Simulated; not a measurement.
Records of electronic-structure calculations.

## 2H-CrSTe monolayer in a perpendicular field

The cell holds 3 atoms: 1 Te, 1 Cr and 1 S. Its edges and angles: a = 3.236 Å, b = 3.236 Å, c = 21.183 Å, α = 90.0°, β = 90.0°, γ = 120.0°. Vacuum lies along c.

```
method                                     : plane-wave DFT, PBE-D3(BJ), built-in PAW (and 1 further level or step)
program                                    : unnamed code
settings of one run                        : cutoff 420 eV, 18×18×1 k-mesh, smearing width 0.02585 eV, 1 layers, stack 2H-CrSTe monolayer
cost                                       : 4 runs, 3 min in all on 2 threads of Arm Neoverse N1, shared host (the runs of this entry)
notes                                      : This run has no spin polarisation, although Cr can carry a moment. The program’s warnings: xc potential rough in thin density. Semilocal functionals give gaps that are too small, and excitons are not included. The main runs have no spin polarisation; a magnetic state could lie lower and would change these results. Spin-orbit coupling is left out, which matters for the bands of elements this heavy.
gap without field                          : 0.355 eV
ionisation energy, upper face              : 5.78 eV
electron affinity, upper face              : 5.42 eV
step between the vacuum levels             : 1.63 eV
equivalent conductor thickness, atoms held : 5.62 Å
```

The induced dipole equals that of a perfect conductor 5.62 Å thick, while the outer atoms lie 3.18 Å apart; an out-of-plane ε follows only once a thickness t is chosen, by 1 − 1/ε = 5.62 Å / t. The two faces differ: the vacuum level above lies 1.63 eV higher than the one below.

[Logs are printed without paths, hosts, clocks, repeated set-up lines and the standing remarks that a program may print on its own settings, such as how far it seeks lower states.]

[Hosts, paths, dates, database ids (printed as entryN), source tags and the programs' standing remarks are cut or masked in the printed files.]

[Maps of the electrostatic potential energy from the program leave out the sawtooth potential of an applied field or a dipole correction, so their vacuum need not be flat; planar profiles and work functions include it.]
